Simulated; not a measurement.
# Re (P6_3/mmc, 2 atoms in the cell) under uniaxial strain along c

Wanted: the shifts of the zone-centre modes of Re (P6_3/mmc, 2 atoms in the cell) with strain.

Program: an electronic-structure code. Level of theory: DFT LDA, scalar-relativistic, plane waves, PAW; PAW set soft_1. Results are calculated unless marked as measured.

## Step 1: The structure

It takes space group P6_3/mmc (No. 194, hexagonal). The conventional cell has a = 2.761 Å, b = 2.761 Å, c = 4.458 Å, α = 90.00°, β = 90.00°, γ = 120.00°. Nearest to Re lie 12 Re at 2.74 to 2.76 Å.

## Step 2: A rough relaxation first

The start is far from rest, so a relaxation with loose tolerances brings it close first.

Input file input.yaml:

```yaml
crystal:
  lattice:
    - [2.7608, 0.0, 0.0]
    - [-1.3804, 2.3909229348, 0.0]
    - [0.0, 0.0, 4.4582]
  atoms:
    - { symbol: Re, position: [0.33333333, 0.66666667, 0.25] }
    - { symbol: Re, position: [0.66666667, 0.33333333, 0.75] }
kpoints:
  mp_grid: { grid: [9, 9, 4] }
hamiltonian:
  xc: lda
  pseudopotentials: { kind: paw, paw: { folder: soft_1 }, xc_functional: pbe }
scf:
  occupations: { method: gaussian, width: 0.1 }
output:
  forces: true
  stress: true
  eigenvalues: true
relax:
  adjacent_minimum: "off"
  f_tol: 0.05
  max_steps: 80
  cell: { stress_tol: 0.5 }
```

On the command line:

```console
$ dft run input.yaml --threads 4 --pin off --max-ram 10240MiB --backend cpu --events-out ev --progress --plain --runs-dir out
```

Numbers of over 12 decimals in the logs are rounded to 6 here.

The program printed:

```text
The last accepted step is kept in <dir> (removed where the run ends without a failure and the disk answers)
Engine: dft, x86_64-unknown-linux-gnu
Pseudopotentials: kind: paw
Pseudopotential: Re, paw, valence charge 15, recommended cutoff 420 eV (normal), soft_1/Re.paw
Functional definition: SPW92
  exchange = slater_x
  correlation = pw_c
Crystal: 2 atoms, lattice volume = 29.428 Å³
[...]
--- Relaxed structure (4 steps of the walk, 3 accepted, 1 SCFs on fresh bases) ---
  F+E_penalty+E_count = -21217.16261550 eV   max|allowed force component| = 1.342e-16 eV/Å   (the final SCF, on the basis selected at the relaxed cell)
  cell:  # Å, volume = 28.6569 Å³
    - [2.737684, 0.0, 0]
    - [-1.368842, 2.370904, 0]
    - [0, 0.0, 4.415014]
  atoms:
    - { symbol: Re, position: [0.333333, 0.666667, 0.25] }
    - { symbol: Re, position: [0.666667, 0.333333, 0.750000] }
[key lines of the parts left out:]
SCF converged after 7 iterations
Free energy (F): -21217.162615 eV
Fermi energy:    24.437886 eV
P = ⅓ Tr σ = 0.0563 GPa (0.563 kbar)
```

The job ended after 11 s (4 threads of AMD EPYC (Zen 3), shared host; peak memory 0.32 GiB).

The steps of the relaxation:

```
step  energy less that of the first step (eV)  largest force component (eV/Å)  pressure (GPa)  volume (Å³)
   1                                   0.0000                          0.0000          -10.13        29.43
   2                                   0.1514                          0.0000           32.11        26.78
   3                                  -0.0249                          0.0000           -1.20        28.75
   4                                  -0.0252                          0.0000            0.06        28.66
  5*                                  -0.0249                          0.0000            0.06        28.66
```

Relaxation steps marked * repeat the geometry before them on a plane-wave basis chosen anew for their cell, so energy and pressure can jump there. Relaxation step 2 was tried and not accepted.

The run keeps the 24 symmetry operations that it works with, so distortions that break them were not tested.

```
conventional cell, symmetrised  before  after  change
                         a (Å)   2.761  2.738  -0.8 %
                         b (Å)   2.761  2.738  -0.8 %
                         c (Å)   4.458  4.415  -1.0 %
              volume (Å³/atom)   14.71  14.33  -2.6 %
```

The relaxed structure:

```xyz
2
Lattice="2.7377 0.0000 0.0000 -1.3688 2.3709 0.0000 0.0000 0.0000 4.4150" Properties=species:S:1:pos:R:3 pbc="T T T"
Re    0.0000    1.5806    1.1038
Re    1.3688    0.7903    3.3113
```

This step gave:

```yaml
pressure: 0.05627 GPa
volume_per_atom: 14.33 Å³
gap_on_the_k_mesh: 0 eV
```

In this step the volume went from 14.71 to 14.33 Å³/atom.

## Step 3: Relaxation

Harmonic phonons are second derivatives at a point where the forces vanish, and they are wanted at zero stress, so atoms and cell are relaxed first.

input.yaml, the sections that differ from step 2:

```yaml
crystal:
  lattice:
    - [2.7376836941, 0.0, 0.0]
    - [-1.3688418471, 2.3709036266, 0.0]
    - [0.0, 0.0, 4.4150141886]
  atoms:
    - { symbol: Re, position: [0.3333333333, 0.6666666667, 0.25] }
    - { symbol: Re, position: [0.6666666667, 0.3333333333, 0.75] }
kpoints:
  mp_grid: { grid: [18, 18, 10] }
output:
  forces: true
  stress: true
  eigenvalues: true
  write_density: true
  write_potential: true
  elf: true
  volumetric_format: npy
relax:
  adjacent_minimum: "off"
  f_tol: 0.005
  max_steps: 80
  cell: { stress_tol: 0.05 }
# hamiltonian, scf: as in step 2
```

The program printed:

```text
[...]
Crystal: 2 atoms, lattice volume = 28.657 Å³
Basis set: ecut = 420 eV, 573 PW (Γ)
Bands: 19, of which v1, the nominal top of the filled ones, is band 15 counted from 1 (14 counted from 0)
Symmetry: 24 space group operations
[...]
k-points: 222 of 3240
[...]
SCF iter   1: F=—  HF=-21217.541743 eV  |F-HF|=—  |Δ(HF+E_count)|=         —  Δρ=5.91e-2  dr2=9.00e-1  ethr=3.10e-3  ⟨swp⟩=4.6  Hψ=16954  notcnv=0
[...]
SCF iter   6: F=-21217.163759 eV  HF=-21217.163759 eV  |F-HF|=3.23e-9  |Δ(HF+E_count)|=   1.14e-8  Δρ=6.97e-6  dr2=9.09e-9  ethr=3.33e-10  ⟨swp⟩=8.1  Hψ=25161  notcnv=0
SCF 1 converged in 6 iterations: F = -21217.163759 eV  dr2 = 9.09e-9
[...]
relax step   1: F+E_penalty+E_count = -21217.16375916 eV  Δ(F+E_penalty+E_count) = +0.000e0 eV  max|allowed force component| = 5.089e-17 eV/Å  Δτ_max = 0.0000 Å  P = +0.132 GPa  Ω = 28.657 Å³  (6 SCF iters, dr2 threshold 1.00e-7 eV, accepted)
Crystal: 2 atoms, lattice volume = 28.687 Å³
[...]
SCF iter   6: F=-21217.163731 eV  HF=-21217.163731 eV  |F-HF|=0.00e0  |Δ(HF+E_count)|=  1.46e-11  Δρ=2.35e-8  dr2=3.36e-14  ethr=1.00e-12  ⟨swp⟩=3.7  Hψ=16302  notcnv=0
SCF 2 converged in 6 iterations: F = -21217.163731 eV  dr2 = 3.36e-14
relax step   2: F+E_penalty+E_count = -21217.16373125 eV  Δ(F+E_penalty+E_count) = +2.791e-5 eV  max|allowed force component| = 7.633e-17 eV/Å  Δτ_max = 0.0000 Å  P = -0.289 GPa  Ω = 28.687 Å³  energy of the carried Pulay correction = -1.320e-5 eV  (6 SCF iters, dr2 threshold 1.83e-7 eV, rejected (line search))
Crystal: 2 atoms, lattice volume = 28.666 Å³
[...]
SCF iter   8: F=-21217.163764 eV  HF=-21217.163764 eV  |F-HF|=7.28e-12  |Δ(HF+E_count)|=  3.64e-12  Δρ=3.12e-10  dr2=9.36e-18  ethr=1.00e-12  ⟨swp⟩=2.3  Hψ=11699  notcnv=0
SCF 3 converged in 8 iterations: F = -21217.163764 eV  dr2 = 9.36e-18
relax step   3: F+E_penalty+E_count = -21217.16376442 eV  Δ(F+E_penalty+E_count) = -5.256e-6 eV  max|allowed force component| = 5.782e-17 eV/Å  Δτ_max = 0.0000 Å  P = -0.001 GPa  Ω = 28.666 Å³  energy of the carried Pulay correction = -4.127e-6 eV  (8 SCF iters, accepted)
[...]
SCF iter   1: F=—  HF=-21217.163767 eV  |F-HF|=—  |Δ(HF+E_count)|=         —  Δρ=6.65e-7  dr2=3.13e-11  ethr=1.44e-8  ⟨swp⟩=3.5  Hψ=30161  notcnv=0
eigensolver tolerance schedule: the retry pair's looser diagonalisation over-reported the residual by 137864.64 of it (diagonalisation noise at 1.77 of the residual, at the tolerance the schedule requests for it); recorded, not acted on — ethr = c·dr2/N_el stays at c = 1.0e-1
[...]
SCF iter   2: F=—  HF=-21217.163768 eV  |F-HF|=—  |Δ(HF+E_count)|=   1.00e-6  Δρ=3.69e-7  dr2=1.25e-11  ethr=1.00e-12  ⟨swp⟩=2.9  Hψ=8989  notcnv=0
[...]
SCF iter   7: F=-21217.163768 eV  HF=-21217.163768 eV  |F-HF|=3.64e-12  |Δ(HF+E_count)|=  7.28e-12  Δρ=1.54e-9  dr2=5.52e-16  ethr=1.00e-12  ⟨swp⟩=2.0  Hψ=10785  notcnv=0
SCF 4 converged in 7 iterations: F = -21217.163768 eV  dr2 = 5.52e-16
relax step   4: F+E_penalty+E_count = -21217.16376791 eV  Δ(F+E_penalty+E_count) = -3.496e-6 eV  max|allowed force component| = 5.551e-17 eV/Å  Δτ_max = 0.0000 Å  P = -0.001 GPa  Ω = 28.666 Å³  stress off target by 1.20e-3 GPa  SCF on the basis re-selected at this cell (its energy is not comparable with the rows above)  (7 SCF iters)
basis re-selected at this cell: Δ(F+E_penalty+E_count) = -3.496e-6 eV, ΔP = +0.000 GPa vs the last step (what re-selecting the basis moved, of the pressure what is left beyond the Pulay correction that the steps carried, after the strain that the cell walked since its last selection, with what the two solves' SCF thresholds leave and, on support functions, any second-order correction that the steps lacked; it is no m [...]
SCF converged after 7 iterations
Free energy (F): -21217.163768 eV
[...]
Internal energy: -21217.155680 eV  (E = F + TS)
E sigma→0 (E₀):  -21217.159724 eV
Entropy (-TS):   -0.008088 eV (-4.044 meV/atom)
Fermi energy:    24.401482 eV
[...]
--- Stress (GPa, compression-positive) ---
       -0.001197       0.000000       0.000000
        0.000000      -0.001197       0.000000
        0.000000       0.000000      -0.000056
  P = ⅓ Tr σ = -0.0008 GPa (-0.008 kbar)
--- Band table (eV; the first three rows and the last of 222) ---
  k-point 0: bands = [... 11 lower, 22.7477, 22.7644, 23.6220, 23.6220, 24.5738, 24.5738, 25.2056, 27.8851]
  k-point 1: bands = [... 11 lower, 22.6835, 22.6900, 23.5420, 23.5420, 24.7533, 24.7533, 24.8419, 27.9030]
  k-point 2: bands = [... 11 lower, 22.5643, 22.5643, 23.3342, 23.3342, 23.9787, 25.2082, 25.2082, 27.9101]
  k-point 221: bands = [... 11 lower, 20.5913, 22.2566, 22.2566, 24.4564, 24.4564, 27.8740, 27.8740, 34.2980]
--- Relaxed structure (3 steps of the walk, 2 accepted, 1 SCFs on fresh bases) ---
[...]
cell:  # Å, volume = 28.6662 Å³
    - [2.737575, 2.8866289422376677e-11, 0.0]
    - [-1.368787, 2.370809, 0.0]
    - [0.0, 0.0, 4.416803]
  atoms:
    - { symbol: Re, position: [0.333333, 0.666667, 0.250000] }
    - { symbol: Re, position: [0.666667, 0.333333, 0.75] }
```

Elapsed: 33 s, on 4 threads; peak memory 0.44 GiB; 58 s of CPU time.

Little changed from the start: no atom moved by 0.005 Å and no cell edge by 0.1 %.

Numbers from this step:

```yaml
pressure: -8.17e-4 GPa
```

Electrostatic potential energy in the ac plane at fractional y = 0.333, with atoms of Re within 0.2 Å of it. With pseudopotentials it is smooth inside the atoms' cores, unlike the true potential.

Ten even steps from '_' (-51 eV) to '@' (25 eV):
```
@@@@@@@@@@@@@@%%########%%@@
@@@@@@@@@@@@##**======++**%%
%%@@@@@@@@%%++--::....::==**
##@@@@@@%%**==..________::++
##%%@@@@%%**--..________..==
##%%@@@@%%**--__________..==
##@@@@@@%%**--..________::==
%%@@@@@@@@##==::..____..--++
%%@@@@@@@@%%**==--::::--++##
@@@@@@@@@@@@%%##**++++**##%%
@@@@@@@@@@@@@@%%%%%%%%%%@@@@
@@@@@@@@@@@@@@@@@@@@@@@@@@@@
@@@@@@@@@@@@@@@@@@@@@@@@@@@@
%%%%%%%%%%@@@@@@@@@@@@@@@@@@
%%##****##%%@@@@@@@@@@@@@@@@
##**++++**##%%@@@@@@@@@@@@%%
##++++++**##%%@@@@@@@@@@@@%%
##++++++**##%%@@@@@@@@@@@@%%
##********##%%@@@@@@@@@@@@%%
%%######%%%%@@@@@@@@@@@@@@@@
@@%%%%%%@@@@@@@@@@@@@@@@@@@@
@@@@@@@@@@@@@@@@@@@@@@@@@@@@
@@@@@@@@@@@@@@@@@@@@@@@@@@@@
```
Columns run along a (2.7 Å; values clipped at the 3rd and 97th percentile), rows up along c (4.4 Å). Atoms in or near the plane, at fractional coordinates: Re at (0.67, 0.75).

ELF in the ac plane at fractional y = 0.333, with atoms of Re within 0.2 Å of it. It is the smooth field of the valence electrons, not physical close to the nuclei.

Ten even steps from '_' (0.22) to '@' (0.72):
```
::::----::..____..::....__..
__::----..__..--++****++::__
__..--::....==##@@@@@@@@**::
....::::__::**@@@@@@@@@@@@++
::..::::..--%%@@%%++**@@@@**
::..::::..--%%@@##====%%@@##
....::::__--##@@@@####@@@@**
__..--::__..++%%@@@@@@@@%%==
__..--::..__::++%%%%%%##==..
..::----::..__..--====::..__
::::::::::::..__________....
::........::--::::....::::--
..________..----==----==--::
__________..::--========--..
__..::::......::--==----..__
..--====--..__..::----::..__
::==++++==::__....::::..____
::==++++--::__..::::::..____
..::----::......::----::..__
____......__..::--====--::..
__________..::--========--::
::______..::------::::------
::::..::::::::....____....::
```
Columns run along a (2.7 Å), rows up along c (4.4 Å). Atoms in or near the plane, at fractional coordinates: Re at (0.67, 0.75).

Valence density in the ac plane at fractional y = 0.333, with atoms of Re within 0.2 Å of it. It is the smooth field of the valence electrons, not physical close to the nuclei.

Ten even steps from '0' (0.3 e/Å³) to '9' (7.1 e/Å³):
```
00000000011000
00000001233210
00000013566421
00000135899742
10000147999963
10000147999963
00000136999852
00000024788631
00000012344310
00000000111100
00000000000000
00000000000000
00000000000000
00000000000000
00110000000000
01111000000000
11221100000000
11221000000000
01111000000000
00000000000000
00000000000000
00000000000000
00000000000000
```
Columns run along a (2.7 Å), rows up along c (4.4 Å). Atoms in or near the plane, at fractional coordinates: Re at (0.67, 0.75).

In this step the volume went from 14.33 to 14.33 Å³/atom.

## Step 4: Tight relaxation

Phonons need small forces and stress, so the relaxation is finished with tight tolerances on 18×18×12 k points.

Input file input.yaml:

```yaml
crystal:
  lattice:
    - [2.7375745531, 0.0, 0.0]
    - [-1.3687872766, 2.3708091077, 0.0]
    - [0.0, 0.0, 4.4168033071]
  atoms:
    - { symbol: Re, position: [0.3333333333, 0.6666666667, 0.25] }
    - { symbol: Re, position: [0.6666666667, 0.3333333333, 0.75] }
kpoints:
  mp_grid: { grid: [18, 18, 12] }
hamiltonian:
  xc: lda
  pseudopotentials: { kind: paw, paw: { folder: soft_1 }, xc_functional: pbe }
scf:
  occupations: { method: methfessel_paxton, width: 0.2 }
output:
  forces: true
  stress: true
  eigenvalues: true
relax:
  adjacent_minimum: "off"
  f_tol: 0.001
  max_steps: 60
  cell: { stress_tol: 0.01 }
```

The program printed:

```text
[...]
Crystal: 2 atoms, lattice volume = 28.666 Å³
Basis set: ecut = 420 eV, 573 PW (Γ)
Bands: 19, of which v1, the nominal top of the filled ones, is band 15 counted from 1 (14 counted from 0)
Symmetry: 24 space group operations
[...]
k-points: 259 of 3888
[...]
k-point 258: bands = [... 11 lower, 20.5957, 22.2615, 22.2615, 24.4623, 24.4623, 27.8802, 27.8802, 34.3050]
--- Relaxed structure (3 steps of the walk, 2 accepted, 1 SCFs on fresh bases) ---
[...]
cell:  # Å, volume = 28.6613 Å³
    - [2.737546, 2.886716744086336e-11, 0.0]
    - [-1.368773, 2.370784, 0.0]
    - [0.0, 0.0, 4.416138]
  atoms:
    - { symbol: Re, position: [0.333333, 0.666667, 0.250000] }
    - { symbol: Re, position: [0.666667, 0.333333, 0.750000] }
[key lines of the parts left out:]
SCF converged after 4 iterations
Free energy (F): -21217.160351 eV
Fermi energy:    24.405842 eV
P = ⅓ Tr σ = 0.0008 GPa (0.008 kbar)
```

Wall time 34 s (4 threads); peak memory 0.44 GiB; 59 s of CPU time.

Little changed from the start: no atom moved by 0.005 Å and no cell edge by 0.1 %.

This step gave:

```yaml
pressure: 8.29e-4 GPa
```

The forces vanish by symmetry and the pressure is 0.001 GPa, within the tolerances set. The cell now holds 14.33 Å³/atom.

## Step 5: Zone-centre response at rest

Phonons follow from the second derivative of the energy, found here by linear response.

The modes at rest are the reference of the series.

input.yaml, the sections that differ from step 4:

```yaml
crystal:
  lattice:
    - [2.7375461216, 0.0, 0.0]
    - [-1.3687730608, 2.3707844853, 0.0]
    - [0.0, 0.0, 4.4161379155]
  atoms:
    - { symbol: Re, position: [0.3333333333, 0.6666666667, 0.25] }
    - { symbol: Re, position: [0.6666666667, 0.3333333333, 0.75] }
output:
  eigenvalues: true
phonons:
  method: dfpt
# kpoints, hamiltonian, scf: as in step 4
# relax: removed
```

The program printed:

```text
zone centre: on kpoints.mp_grid the ground state, and the responses unless they are solved on pairs of k-points, stand on 637 of the mesh's 3888 k-points, reduced under 4 symmetry operations, with k and −k counted as one. Each operation leaves every solved displacement unchanged or reverses it
[...]
Crystal: 2 atoms, lattice volume = 28.661 Å³
Basis set: ecut = 420 eV, 573 PW (Γ), exchange–correlation on 40×40×60 points (8 copies of the dense FFT grid, shifted against one another)
Bands: 19, of which v1, the nominal top of the filled ones, is band 15 counted from 1 (14 counted from 0)
Symmetry: 24 space group operations
k-points: 637 of 3888 (irreducible under 4 space group operations, time reversal used)
[...]
SCF iter   1: F=—  HF=-21217.536607 eV  |F-HF|=—  |Δ(HF+E_count)|=         —  Δρ=5.90e-2  dr2=8.98e-1  ethr=3.10e-3  ⟨swp⟩=4.6  Hψ=47942  notcnv=0
[...]
SCF iter   8: F=-21217.160351 eV  HF=-21217.160351 eV  |F-HF|=7.28e-12  |Δ(HF+E_count)|=  1.35e-10  S|Δr|=    0.00e0  Δρ=8.81e-8  dr2=8.02e-13  ethr=1.00e-12  ⟨swp⟩=4.0  Hψ=58054  notcnv=0
SCF 1 converged in 8 iterations: F = -21217.160351 eV  dr2 = 8.02e-13
[...]
DFPT response loops at Γ: preconditioner auto → Kerker (q_TF=auto, 2.749 Å⁻¹) (partly filled bands, converged f_vac=0.000); β = 1.00, the filter's whole step (`scf.mixing.beta` (0.50) is not read by the response loops under this deck's `scf.mixing.preconditioner`; to damp them name `kerker` or `kerker_dos`, under which they read `scf.mixing.beta`, and type it under 1.00, their step now; both keys bind the ground state too); Broyden in place of MSR1
SCF converged after 8 iterations
[...]
Free energy (F): -21217.160351 eV
[...]
Internal energy: -21217.161234 eV  (E = F + TS)
E sigma→0 (E₀):  -21217.160572 eV
Entropy (-TS):   0.000884 eV (0.442 meV/atom)
Fermi energy:    24.405842 eV
[...]
--- Band table (eV; the first three rows and the last of 637) ---
  k-point 0: bands = [... 11 lower, 22.7524, 22.7715, 23.6274, 23.6274, 24.5783, 24.5783, 25.2127, 27.8917]
  k-point 1: bands = [... 11 lower, 22.7059, 22.7194, 23.5712, 23.5712, 24.7050, 24.7050, 24.9550, 27.9051]
  k-point 2: bands = [... 11 lower, 22.6074, 22.6074, 23.4188, 23.4188, 24.3029, 25.0396, 25.0396, 27.9216]
  k-point 636: bands = [... 11 lower, 21.0508, 22.2413, 22.2413, 24.2093, 24.2093, 28.5426, 28.5426, 30.9977]
--- Phonons (Γ-DFPT): 2 representative perturbations + reference, on 637 of 3888 k-points (Σ response iterations 5) ---
  k mesh reduced under 4 symmetry operations, with k and −k counted as one. Each operation leaves every solved displacement unchanged or reverses it
  ASR residual: 1.065e-4 → 0.000e0 eV/Å²; symmetrization residual: 9.326e-14 eV/Å²
  ASR residual per site (eV/Å²): 1.07e-4 1.07e-4
  Γ frequencies (cm⁻¹): 0.00 0.00 0.00 97.83 121.05 121.05
  non-analytic LO–TO correction: not included (Born effective charges unavailable; polar crystals: no LO–TO splitting at Γ)
```

The job ended after 1.8 min (4 threads; peak memory 1.2 GiB).

Numbers from this step:

| Quantity | Value |
| --- | --- |
| sum-rule residual before enforcement | 1.07e-4 eV/Å² |
| point group | 6/mmm |
| highest optical mode at the zone centre (no LO-TO term) | 121.0 cm⁻¹ |
| lowest optical zone-centre mode | 97.83 cm⁻¹ |

Patterns of degenerate modes are one choice out of their space. Modes at Γ:

```
mode  frequency (cm⁻¹)  symmetry
   1               0.0  acoustic
   2               0.0  acoustic
   3               0.0  acoustic
   4              97.8       B1g
   5             121.0       E2g
   6             121.0       E2g
```

Displacements in mode 4 (97.8 cm⁻¹), the largest set to 1:
```
Re1  0.00  0.00  1.00
Re2  0.00  0.00 -1.00
```

Displacements in mode 6 (121.0 cm⁻¹), the largest set to 1:
```
Re1  0.00  1.00  0.00
Re2  0.00 -1.00  0.00
```

Before it was imposed, the acoustic sum rule was missed by 1.1e-4 eV/Å². Small misses are needed for a sound result but don't prove that mesh and cutoff are converged. The lowest optical mode is real, 97.8 cm⁻¹.

(Continued in part 2 of 2.)

[Logs are printed without paths, hosts, clocks, repeated set-up lines and the standing remarks that a program may print on its own settings, such as how far it seeks lower states.]

[Hosts, paths, dates, database ids (printed as entryN), source tags and the programs' standing remarks are cut or masked in the printed files.]
